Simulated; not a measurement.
# Mo(110) / 5.0 Å vacuum / Mo(110): how fine must the k-mesh be?, part 2 of 2

How does the current of Mo(110) / 5.0 Å vacuum / Mo(110) move with the k-mesh?

unnamed code; plane-wave DFT, PBE, PAW files; density and current solved under bias between two reservoirs (Landauer), atoms on ideal sites.

So far. Step 4 (Transmission mesh of span 50 Å): The biased cycles converged, and the potential of a lead differs from one period to the next by at most 99 meV, more than the few hundredths of an eV wanted.

### 5. Transmission mesh of span 90 Å

This rung takes 11×11 points for the density and 36×36 for the transmission; the ladder names a rung by the width, 90 Å, that the transmission's count times the spacing of lattice rows has to reach.

input.yaml

```yaml
crystal:
  lattice:
    - [1.5735, -2.2252650404, 0.0]
    - [1.5735, 2.2252650404, 0.0]
    - [0.0, 0.0, 63.5053008079]
  atoms:
    - { symbol: Mo, position: [0.0, 0.0, 0.110227019] }
    - { symbol: Mo, position: [0.5, 0.5, 0.1452676379] }
    - { symbol: Mo, position: [0.0, 0.0, 0.1803082567] }
    - { symbol: Mo, position: [0.5, 0.5, 0.2153488756] }
    - { symbol: Mo, position: [0.0, 0.0, 0.2503894944] }
    - { symbol: Mo, position: [0.5, 0.5, 0.2854301133] }
    - { symbol: Mo, position: [0.0, 0.0, 0.3204707321] }
    - { symbol: Mo, position: [0.5, 0.5, 0.355511351] }
    - { symbol: Mo, position: [0.0, 0.0, 0.3905519698] }
    - { symbol: Mo, position: [0.5, 0.5, 0.4255925886] }
    - { symbol: Mo, position: [0.0, 0.0, 0.4606332075] }
    - { symbol: Mo, position: [0.0, 0.0, 0.5393667925] }
    - { symbol: Mo, position: [0.5, 0.5, 0.5744074114] }
    - { symbol: Mo, position: [0.0, 0.0, 0.6094480302] }
    - { symbol: Mo, position: [0.5, 0.5, 0.644488649] }
    - { symbol: Mo, position: [0.0, 0.0, 0.6795292679] }
    - { symbol: Mo, position: [0.5, 0.5, 0.7145698867] }
    - { symbol: Mo, position: [0.0, 0.0, 0.7496105056] }
    - { symbol: Mo, position: [0.5, 0.5, 0.7846511244] }
    - { symbol: Mo, position: [0.0, 0.0, 0.8196917433] }
    - { symbol: Mo, position: [0.5, 0.5, 0.8547323621] }
    - { symbol: Mo, position: [0.0, 0.0, 0.889772981] }
kpoints:
  mp_grid: { grid: [11, 11, 1] }
hamiltonian:
  xc: pbe
scf:
  occupations: { method: fermi_dirac, width: 0.1 }
  max_iter: 80
output:
  current_voltage:
    leads: [[4, 6], [15, 17]]
    bias: [0.5]
    kmesh: [36, 36]
    de: 0.036
    electrode_ends: [10, 11]
  write_potential: true
  write_density: true
  volumetric_format: npy
```

On the command line:

```console
dft run input.yaml --threads 4 --pin off --max-ram 15360MiB --backend cpu --events-out ev --progress --plain --runs-dir out
```

Numbers of over 12 decimals in the logs are rounded to 6 here.

Log:

```text
[...]
Crystal: 22 atoms, lattice volume = 444.722 Å³
Basis set: ecut = 420 eV, 8823 PW (Γ)
Bands: 185, of which v1, the nominal top of the filled ones, is band 154 counted from 1 (153 counted from 0)
Symmetry: 8 space group operations
[...]
k-points: 36 of 121
[...]
SCF iter   1: F=—  HF=-109027.684119 eV  |F-HF|=—  |Δ(HF+E_count)|=         —  Δρ=3.91e-3  dr2=3.95e-1  ethr=1.77e-3  ⟨swp⟩=7.5  Hψ=60921  notcnv=0  defer=215
automatic band count: the SCF goes on with 216 bands, as 185 were too few: the levels above may hold too much charge
[...]
SCF iter   2: F=—  HF=-109027.679031 eV  |F-HF|=—  |Δ(HF+E_count)|=   5.09e-3  Δρ=1.79e-3  dr2=5.74e-2  ethr=1.28e-4  ⟨swp⟩=2.0  Hψ=10811  notcnv=0  defer=267
[...]
SCF iter   8: F=-109027.674633 eV  HF=-109027.674633 eV  |F-HF|=2.14e-8  |Δ(HF+E_count)|=   3.29e-8  Δρ=2.23e-6  dr2=4.68e-8  ethr=3.25e-11  ⟨swp⟩=10.2  Hψ=30685  notcnv=0
SCF 1 converged in 8 iterations: F = -109027.674633 eV  dr2 = 4.68e-8
[...]
bias +0 V, iteration  1: dr2 2.44e-2 eV, mean Fermi level 15.3175 eV
bias +0 V, iteration  2: dr2 7.94e-4 eV, mean Fermi level 15.3189 eV
bias +0 V, iteration  3: dr2 1.65e-4 eV, mean Fermi level 15.3196 eV
bias +0 V, iteration  4: dr2 1.67e-6 eV, mean Fermi level 15.3197 eV
bias +0 V, iteration  5: dr2 2.62e-7 eV, mean Fermi level 15.3198 eV
bias +0 V, iteration  6: dr2 4.99e-8 eV, mean Fermi level 15.3199 eV
bias +0.5 V, iteration  1: dr2 3.05e2 eV, mean Fermi level 15.3054 eV
bias +0.5 V, iteration  2: dr2 2.88e1 eV, mean Fermi level 15.3202 eV
bias +0.5 V, iteration  3: dr2 1.74e0 eV, mean Fermi level 15.3239 eV
bias +0.5 V, iteration  4: dr2 3.34e-2 eV, mean Fermi level 15.3246 eV
bias +0.5 V, iteration  5: dr2 1.15e-3 eV, mean Fermi level 15.3241 eV
bias +0.5 V, iteration  6: dr2 7.54e-5 eV, mean Fermi level 15.3243 eV
bias +0.5 V, iteration  7: dr2 1.10e-5 eV, mean Fermi level 15.3242 eV
bias +0.5 V, iteration  8: dr2 4.33e-7 eV, mean Fermi level 15.3242 eV
bias +0.5 V, iteration  9: dr2 6.87e-8 eV, mean Fermi level 15.3242 eV
transmission: 1410 of 14063 steps passed
transmission: 2813 of 14063 steps passed
[...]
transmission: 14063 of 14063 steps passed
[...]
SCF converged after 8 iterations
Free energy (F): -109027.674633 eV
[...]
Internal energy: -109027.112891 eV  (E = F + TS)
E sigma→0 (E₀):  -109027.393762 eV
Entropy (-TS):   -0.561742 eV (-25.534 meV/atom)
Fermi energy:    15.318690 eV
[...]
--- Band table (eV; the first three rows and the last of 36) ---
  k-point 0: bands = [... 150 lower, 14.4534, 14.6420, 14.6422, 14.6841, 15.0653, 15.1625, 15.1628, 15.3574, ... 58 higher]
  k-point 1: bands = [... 150 lower, 14.4960, 14.4967, 14.6116, 14.8386, 14.9181, 14.9253, 15.1362, 15.3870, ... 58 higher]
  k-point 2: bands = [... 150 lower, 14.4395, 14.4840, 14.5566, 14.5671, 14.8669, 15.0421, 15.0449, 15.1431, ... 58 higher]
  k-point 35: bands = [... 150 lower, 16.1200, 16.1223, 16.3035, 16.3412, 16.4684, 16.4956, 16.5613, 16.5653, ... 58 higher]
--- Current–voltage curve ---
[...]
electrodes : end at 29.25 and 34.25 Å
  density    : 350 bands, filled at a thermal energy of 1.000e-1 eV; current at 300 K
[...]
At 0 V the conductance is 1.5180e-5 S, 2.1676e14 S/m².
```

Wall time 31 min (4 threads of Arm Neoverse V1, shared host); peak memory 7.4 GiB; 1.7 h of CPU time.

This step gave:

| Quantity | Value |
| --- | --- |
| free energy | -109027.6746 eV |
| energy at zero smearing | -109027.3938 eV |
| Fermi energy | 15.32 eV |
| conductance at 0 V | 2.17e14 S/m² |
| conductance at 0 V per cell | 0.1959 G₀ |
| current at 0.5 V | 5.92e-6 A |
| voltage drop at 0.5 V | 0.4292 V |
| I/V at the lowest positive bias, per cell | 0.1529 G₀ |

Cell area 7.003 Å². Table of current through one cell, I by bias:

| bias (V) | current through one cell, I (μA) |
| --- | --- |
| 0.000 | 0 |
| 0.500 | 5.92 |

Curves for up to five of the biases; the window between the two Fermi levels is ±V/2. The transmission per spin, zone mean by energy, zero at the mean Fermi level; read off at these points:

| energy (eV) | 0 V | 0.5 V |
| --- | --- | --- |
| -0.540 | - | 0.0967 |
| -0.504 | - | 0.102 |
| -0.432 | - | 0.105 |
| -0.396 | - | 0.105 |
| -0.324 | - | 0.107 |
| -0.288 | 0.154 | 0.108 |
| -0.216 | 0.163 | 0.121 |
| -0.180 | 0.165 | 0.128 |
| -0.144 | 0.161 | 0.139 |
| -0.072 | 0.179 | 0.142 |
| -0.036 | 0.187 | 0.147 |
| 0.000 | 0.199 | 0.154 |
| 0.036 | 0.210 | 0.155 |
| 0.072 | 0.206 | 0.161 |
| 0.144 | 0.204 | 0.175 |
| 0.180 | 0.211 | 0.178 |
| 0.216 | 0.228 | 0.185 |
| 0.288 | 0.240 | 0.188 |
| 0.324 | - | 0.189 |
| 0.396 | - | 0.184 |
| 0.432 | - | 0.200 |
| 0.504 | - | 0.209 |
| 0.540 | - | 0.217 |

Open channels of the leads at 0 V, zone mean against energy, zero at the Fermi level:

| energy (eV) | channels left | channels right |
| --- | --- | --- |
| -0.288 | 1.01 | 1.01 |
| -0.252 | 1.02 | 1.02 |
| -0.216 | 1.02 | 1.02 |
| -0.180 | 1.03 | 1.03 |
| -0.144 | 1.04 | 1.04 |
| -0.108 | 1.06 | 1.06 |
| -0.072 | 1.07 | 1.07 |
| -0.036 | 1.10 | 1.10 |
| 0.000 | 1.12 | 1.12 |
| 0.036 | 1.10 | 1.10 |
| 0.072 | 1.11 | 1.11 |
| 0.108 | 1.10 | 1.10 |
| 0.144 | 1.08 | 1.08 |
| 0.180 | 1.08 | 1.08 |
| 0.216 | 1.22 | 1.22 |
| 0.252 | 1.30 | 1.30 |
| 0.288 | 1.35 | 1.35 |

The Hartree potential energy less that at 0 V, planar mean, 0.5 V by z:

| z (Å) | Hartree potential energy less that at 0 V, planar mean, 0.5 V (eV) |
| --- | --- |
| 2 | 0.103 |
| 4 | 0.201 |
| 6 | 0.256 |
| 8 | 0.253 |
| 10 | 0.253 |
| 12 | 0.250 |
| 14 | 0.248 |
| 16 | 0.241 |
| 18 | 0.234 |
| 20 | 0.224 |
| 22 | 0.215 |
| 24 | 0.203 |
| 26 | 0.182 |
| 28 | 0.171 |
| 30 | 0.158 |
| 32 | -0.0731 |
| 34 | -0.192 |
| 36 | -0.175 |
| 38 | -0.193 |
| 40 | -0.202 |
| 42 | -0.210 |
| 44 | -0.216 |
| 46 | -0.225 |
| 48 | -0.233 |
| 50 | -0.240 |
| 52 | -0.243 |
| 54 | -0.244 |
| 56 | -0.244 |
| 58 | -0.244 |
| 60 | -0.171 |
| 62 | -0.0720 |

The conductance at 0 V is 2.2e14 S/m², 1.5 % under the 2.2e14 S/m² of the last finished run.

### 6. Current against the setting

This step: plane-wave DFT, PBE, PAW files; density and current solved under bias between two reservoirs (Landauer), atoms on ideal sites; current against the mesh across the current.

The current at 0.5 V by span of the transmission's mesh:

| span of the transmission's mesh (Å) | current at 0.5 V (μA) |
| --- | --- |
| 12.0 | 6.99 |
| 25.0 | 4.89 |
| 50.0 | 5.61 |
| 90.0 | 5.92 |

Table of conductance at 0 V by span of the transmission's mesh:

| span of the transmission's mesh (Å) | conductance at 0 V (S/m²) |
| --- | --- |
| 12.0 | 2.9e14 |
| 25.0 | 2.3e14 |
| 50.0 | 2.2e14 |
| 90.0 | 2.2e14 |

### 7. Results

```yaml
current_at_0p5_v_least_span_asked_of_the_mesh_across_the_current_50_a: 5.615 µA
current_at_0p5_v_least_span_asked_of_the_mesh_across_the_current_90_a: 5.922 µA
```

**Reading.** Over the ladder the current at 0.5 V spans 43 %. Against the dearest finished run (31 min), the cheapest (3.5 min) is 18 % off in the current and the next-dearest (14 min) 5.2 %. The dearest run is a reference, not a converged limit. Both meshes change along the ladder, but the two middle rungs share the density's mesh: between them the current moves by 15 %, the effect of the transmission's mesh alone. On every other k-point the current of the dearest run differs by up to 1.8 % (at 0.5 V), a sign, though no proof, that the mesh serves. The drop across the junction at 0.5 V runs from 0.429 to 0.445 V, and the leads' misfit from 56 to 99 meV.

[Logs are printed without paths, hosts, clocks, repeated set-up lines and the standing remarks that a program may print on its own settings, such as how far it seeks lower states.]

[Hosts, paths, dates, database ids (printed as entryN), source tags and the programs' standing remarks are cut or masked in the printed files.]
